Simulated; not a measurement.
# Quasiparticle gap of AlGaN2 (heterobilayer)

Aim: the quasiparticle gap of AlGaN2 (heterobilayer), starting from PBEsol.

Calculated with an electronic-structure code; PBEsol, then G0W0 on it, plane waves, PAW.

Most raw output is cut from this account.

### 1. Starting point

The cell holds 4 atoms: 1 Ga, 2 N and 1 Al. Its edges and angles: a = 3.143 Å, b = 3.143 Å, c = 30.900 Å, α = 90.0°, β = 90.0°, γ = 120.0°. Regions: layer 1 (GaN-hc), 2 atoms (1 Ga and 1 N); layer 2 (AlN-hc), 2 atoms (1 Al and 1 N). Vacuum lies along c.

The structure was relaxed with PBEsol-D3(BJ). The runs that relaxed it are not among those shown. The Coulomb interaction is cut off across the vacuum.

### 2. Bands along the symmetry lines

Levels along a band path, at the cheap level, show where the edges lie and whether the meshes to come will hold them.

This step: DFT, PBEsol, plane waves, PAW; PAW set soft_1.

The input, input.yaml:

```yaml
crystal:
  lattice:
    - [3.1433178892, 0.0, 0.0]
    - [-1.5716589446, 2.7221931442, 0.0]
    - [0.0, 0.0, 30.9]
  atoms:
    - { symbol: Ga, position: [0.3333333333, 0.6666666667, 0.4384455053] }
    - { symbol: "N", position: [0.6666666667, 0.3333333333, 0.4377998544] }
    - { symbol: Al, position: [0.3333333333, 0.6666666667, 0.5618777573] }
    - { symbol: "N", position: [0.6666666667, 0.3333333333, 0.5622001456] }
  periodic: [true, true, false]
kpoints:
  mp_grid: { grid: [9, 9, 1] }
  band_path:
    path:
      - [0, 0, 0]
      - [0.5, 0, 0]
      - [0.3333333333333, 0.3333333333333, 0]
      - [0, 0, 0]
    npoints: 10
hamiltonian:
  xc: pbesol
  pseudopotentials: { kind: paw, paw: { folder: soft_1 }, xc_functional: pbe }
scf:
  occupations: { method: fermi_dirac, width: 0.02 }
  n_extra_bands: 5
output:
  eigenvalues: true
  write_density: true
  write_potential: true
  elf: true
  volumetric_format: npy
```

Launch:

```
$ dft run input.yaml --threads 8 --pin off --max-ram 17510MiB --backend cpu --events-out ev --progress --plain --runs-dir out
```

Wall time 2.6 s (8 threads of Arm Neoverse V1, shared host); peak memory 0.63 GiB.

Numbers from this step:

* filled bands: 13
* gap: 2.040 eV
* valence top at: K
* conduction bottom at: Γ
* least direct gap: 2.369 eV
* cell height: 30.90 Å
* thickness between outer atoms: 3.844 Å
* ionisation potential (top face): 5.257 eV
* electron affinity (top face): 3.217 eV

The gap is indirect, with the least direct gap 0.33 eV higher.

Electronic bands along the path, in eV, zero at the top of the highest nominally filled band:

```tsv
point	band 10	band 11	band 12	band 13	band 14	band 15	band 16	band 17
Γ	-0.93	-0.93	-0.33	-0.33	2.04	3.39	4.96	5.26
halfway	-2.26	-1.40	-1.39	-1.32	3.83	4.89	5.38	6.59
M	-2.30	-1.67	-0.77	-0.29	3.86	5.24	5.59	6.29
halfway	-3.46	-2.58	-0.60	-0.16	4.08	5.89	6.35	7.43
K	-4.06	-3.82	-0.38	0.00	4.31	6.22	7.33	7.41
halfway	-2.13	-1.97	-1.75	-1.16	4.28	5.27	5.41	7.11
Γ	-0.93	-0.93	-0.33	-0.33	2.04	3.39	4.96	5.26
```

Valence density in the ca plane at fractional y = 0.667, with atoms of Ga and Al within 0.2 Å of it. It is the smooth field of the valence electrons, not physical close to the nuclei.

Ten steps, logarithmic in the rise over the least value, from '0' (0 e/Å³) to '9' (28 e/Å³), each cell a mean:
```
00000000000000012211000000122100000000000000
00000000000000012211000001122100000000000000
00000000000000012211000000111100000000000000
00000000000000023431000000111100000000000000
00000000000000138962000000000000000000000000
00000000000000148972000000000000000000000000
00000000000000024531000000011000000000000000
00000000000000012211000000111100000000000000
```
Columns run along c (16.0 Å, from fractional 0.24 to 0.76 of the cell), rows up along a (3.1 Å). Atoms in or near the plane, at fractional coordinates: Ga at (0.44, 0.33), Al at (0.56, 0.33).

ELF in the ca plane at fractional y = 0.667, with atoms of Ga and Al within 0.2 Å of it. It is the smooth field of the valence electrons, not physical close to the nuclei.

Values, 5 rows by 16 columns, each cell a mean:
```
0.00 0.00 0.00 0.01 0.11 0.45 0.57 0.23 0.12 0.61 0.68 0.30 0.04 0.00 0.00 0.00
0.00 0.00 0.00 0.01 0.10 0.35 0.41 0.20 0.11 0.57 0.64 0.28 0.03 0.00 0.00 0.00
0.00 0.00 0.00 0.01 0.09 0.19 0.12 0.16 0.09 0.21 0.20 0.17 0.02 0.00 0.00 0.00
0.00 0.00 0.00 0.01 0.10 0.17 0.08 0.16 0.08 0.10 0.09 0.13 0.02 0.00 0.00 0.00
0.00 0.00 0.00 0.01 0.09 0.26 0.28 0.18 0.10 0.49 0.53 0.24 0.03 0.00 0.00 0.00
```
Columns run along c (16.0 Å, from fractional 0.24 to 0.76 of the cell), rows up along a (3.1 Å). Atoms in or near the plane, at fractional coordinates: Ga at (0.44, 0.33), Al at (0.56, 0.33).

### 3. G0W0 on the 6×6×1 mesh

Now the one-shot GW correction: screening in the RPA, then the self-energy of the levels asked for. This step takes PAW set soft_1 files.

This step: G0W0 on PBEsol, plane waves, PAW; PAW set soft_1.

input.yaml, the sections that differ from step 2:

```yaml
kpoints:
  mp_grid: { grid: [6, 6, 1] }
scf:
  occupations: { method: fixed }
  convergence: { dr2_threshold: 1.0e-10 }
gw:
  n_empty_bands: 389
  ecut_chi: 75.0
  qp_bands: [v2, c2]
  qp_kpoints: band_edges
  screening: { model: contour_deformation }
# crystal, hamiltonian: as in step 2
# output: removed
```

The job ended after 82 s (8 threads; peak memory 5 GiB; 10 min of CPU time).

Numbers from this step:

| Item | Value |
| --- | --- |
| bands summed | 402 |
| plane waves in the screening matrix | 379 |
| q-points in the mesh | 36 |
| G0W0 gap on the mesh | 3.789 eV |
| k of the valence top | 0.3333, 0.3333, 0 |
| k of the conduction bottom | 0, 0, 0 |
| starting gap on the mesh | 2.039 eV |
| Z at the valence top | 0.7423 |
| Z at the conduction bottom | 0.8082 |
| least direct G0W0 gap on the computed points | 4.103 eV |

The gap on the mesh goes from 2.04 eV to 3.79 eV, a correction of +1.75 eV. Between the two edge states, bare exchange in place of the xc potential would open the gap by 7.62 eV, and correlation takes back 5.87 eV.

Limits: finite bands, cutoff and mesh; coarse mesh for a sheet; no spin-orbit coupling. v1 is the top filled band, c1 the lowest empty one. The levels before and after the correction (eV, zero at the valence-band top of each column):

```tsv
	conduction bottom	valence top
Kohn-Sham	2.04	0.00
G0W0	3.79	0.00
```

```tsv
	level	occupation	energy (eV)
Kohn-Sham	Γ v2-v1	2	-0.325
Kohn-Sham	Γ c1	0	2.039
Kohn-Sham	Γ c2	0	3.389
Kohn-Sham	(0.333 0.333 0) v2	2	-0.382
Kohn-Sham	(0.333 0.333 0) v1	2	0.000
Kohn-Sham	(0.333 0.333 0) c1	0	4.310
Kohn-Sham	(0.333 0.333 0) c2	0	6.218
G0W0	Γ v2-v1	2	-0.314
G0W0	Γ c1	0	3.789
G0W0	Γ c2	0	5.264
G0W0	(0.333 0.333 0) v2	2	-0.472
G0W0	(0.333 0.333 0) v1	2	0.000
G0W0	(0.333 0.333 0) c1	0	6.050
G0W0	(0.333 0.333 0) c2	0	8.085
```

The parts of the quasiparticle energy at the two band edges (eV; QP = start + Σx + Σc − Vxc):

```tsv
run	edge	start	Σx	Σc	Vxc	Z	QP
G0W0	valence top	-5.26	-20.68	2.99	-16.81	0.74	-6.13
G0W0	conduction bottom	-3.22	-7.86	-2.87	-11.61	0.81	-2.34
```

### 4. What spin-orbit coupling does to the gap

Spin-orbit coupling can split or shift the edges; a non-collinear run measures by how much.

This step: DFT, PBEsol with spin-orbit coupling, plane waves, PAW; PAW set soft_1.

The input, input.yaml:

```yaml
crystal:
  lattice:
    - [3.1433178892, 0.0, 0.0]
    - [-1.5716589446, 2.7221931442, 0.0]
    - [0.0, 0.0, 30.9]
  atoms:
    - { symbol: Ga, position: [0.3333333333, 0.6666666667, 0.4384455053] }
    - { symbol: "N", position: [0.6666666667, 0.3333333333, 0.4377998544] }
    - { symbol: Al, position: [0.3333333333, 0.6666666667, 0.5618777573] }
    - { symbol: "N", position: [0.6666666667, 0.3333333333, 0.5622001456] }
  periodic: [true, true, false]
kpoints:
  mp_grid: { grid: [9, 9, 1] }
  band_path:
    path: [[0.0, 0.0, 0.0], [0.5, 0.0, 0.0], [0.3333333333, 0.3333333333, 0.0]]
    npoints: 1
hamiltonian:
  xc: pbesol
  pseudopotentials: { kind: paw_fr, paw: { folder: soft_1 }, xc_functional: pbe }
scf:
  occupations: { method: fixed }
  n_extra_bands: 10
magnetization:
  noncollinear: true
  spin_orbit: true
output:
  eigenvalues: true
```

Wall time 8.7 s (8 threads); peak memory 1.7 GiB.

This step gave:

```yaml
gap: 2.038 eV
valence_top_at: K
conduction_bottom_at: Γ
least_direct_gap: 2.365 eV
cell_height: 30.90 Å
thickness_between_outer_atoms: 3.844 Å
ionisation_potential_top_face: 5.255 eV
electron_affinity_top_face: 3.217 eV
```

The gap is that of PBEsol.

With spin-orbit coupling the PBEsol gap goes from 2.040 eV to 2.038 eV, a change of −0.002 eV, read at the same corners and edge points and on the mesh. Added to the G0W0 gap, 3.789 eV, it gives 3.788 eV.

### 5. Results

```
PBEsol gap                 : 2.04 eV, indirect
G0W0 gap on the mesh       : 3.79 eV, from k = (0.333, 0.333, 0.000) to k = Γ
with the spin-orbit change : 3.79 eV
GW settings                : 6×6×1 mesh, 389 empty bands, screening to 75 eV, PAW set soft_1 files
known limits               : not at the basis limit; coarse mesh for a sheet
```

G0W0 changes the gap by +1.75 eV, from 2.04 eV to 3.79 eV on the mesh: the valence edge shifts by −0.87 eV and the conduction edge by +0.88 eV on the run's own scale; in a sheet such absolute shifts are far from their band limit. Z is 0.74 and 0.81 at the edges, as usual for well-defined quasiparticles. The GW step took 82 s, about 31 times the 2.6 s of the PBEsol step. The run is at finite bands, cutoff and mesh; with a second rung (170 bands and 41 eV gave 3.60 eV, 402 bands and 75 eV 3.79 eV), a line in one over the bands estimates the limit at 3.93 eV on this mesh. The mesh in the plane is coarse for a sheet; gap and any exciton binding can still move on denser ones.

[Paths, hosts, dates, memory and timing lines, banners, echoed tables and standing remarks are left out of the program output.]

[Logs are printed without paths, hosts, clocks, repeated set-up lines and the standing remarks that a program may print on its own settings, such as how far it seeks lower states.]

[Runs of the session that timed out or met a known fault of the program may be left out.]

[Cells called generated may have been cut or substituted from an entry of the Crystallography Open Database or the Materials Project.]

[Hosts, paths, dates, database ids (printed as entryN), source tags and the programs' standing remarks are cut or masked in the printed files.]
